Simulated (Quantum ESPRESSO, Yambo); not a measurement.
MoSeS (2H monolayer (Janus)), treated twice.

The cell holds 3 atoms: 1 Mo, 1 S and 1 Se. Its edges and angles: a = 3.252 Å, b = 3.252 Å, c = 16.000 Å, α = 90.0°, β = 90.0°, γ = 120.0°. Vacuum lies along c.

```xyz
3
Lattice="3.2521 0.0000 0.0000 -1.6260 2.8164 0.0000 0.0000 0.0000 16.0000" Properties=species:S:1:pos:R:3
Mo    0.0000    1.8776    8.0591
S     1.6260    0.9388    9.5870
Se    1.6260    0.9388    6.3539
```

The structure was relaxed with PBE. The runs that relaxed it are not among those shown.

The first (Yambo, G0W0 on PBE, norm-conserving files, 9×9×1 mesh, 108 bands, screening to 129.3 eV, Godby-Needs plasmon pole) moved the gap on the mesh from 1.56 eV to 2.49 eV.

**Question.** What gap does the second give (Yambo, one-shot Hartree-Fock on PBE, norm-conserving files, 9×9×1 mesh, 108 bands, static)?

6.12 eV, that is +3.63 eV from the first. Without screening, exchange opens the gap far too much.

The norm-conserving file of at least one element keeps a d shell over frozen s and p shells of the same row. Exchange with those shells is missing from the self-energy, an error of 0.3 to 0.9 eV in cases checked, whose sign depends on which edge lies on those atoms.

The many-body steps are scalar-relativistic: spin-orbit coupling is not in them.

Wall times in the study that this comes from, which may hold more runs than are used here (MoSeS, 3 atoms, cutoff 78 Ry), all on 4 MPI ranks of Arm Neoverse V2, shared host:

| program | run | level | k-mesh | bands | screening cutoff | frequencies | wall time |
| --- | --- | --- | --- | --- | --- | --- | --- |
| Quantum ESPRESSO's pw.x | SCF | PBE | 12×12×1 | – | – | – | 22 s |
| Quantum ESPRESSO's pw.x | states at fixed density | PBE | 9×9×1 | 212 | – | – | 67 s |

Each time is that of one step. Some steps read the files of earlier runs, which need not all be listed here.

[Paths, hosts, dates, memory and timing lines, banners, echoed tables and standing remarks are left out of the program output.]

[Logs are printed without paths, hosts, clocks, repeated set-up lines and the standing remarks that a program may print on its own settings, such as how far it seeks lower states.]

[Runs of the session that timed out or met a known fault of the program may be left out.]

[Hosts, paths, dates, database ids (printed as entryN), source tags and the programs' standing remarks are cut or masked in the printed files.]

[This study's Quantum ESPRESSO runs used version 7.5.]
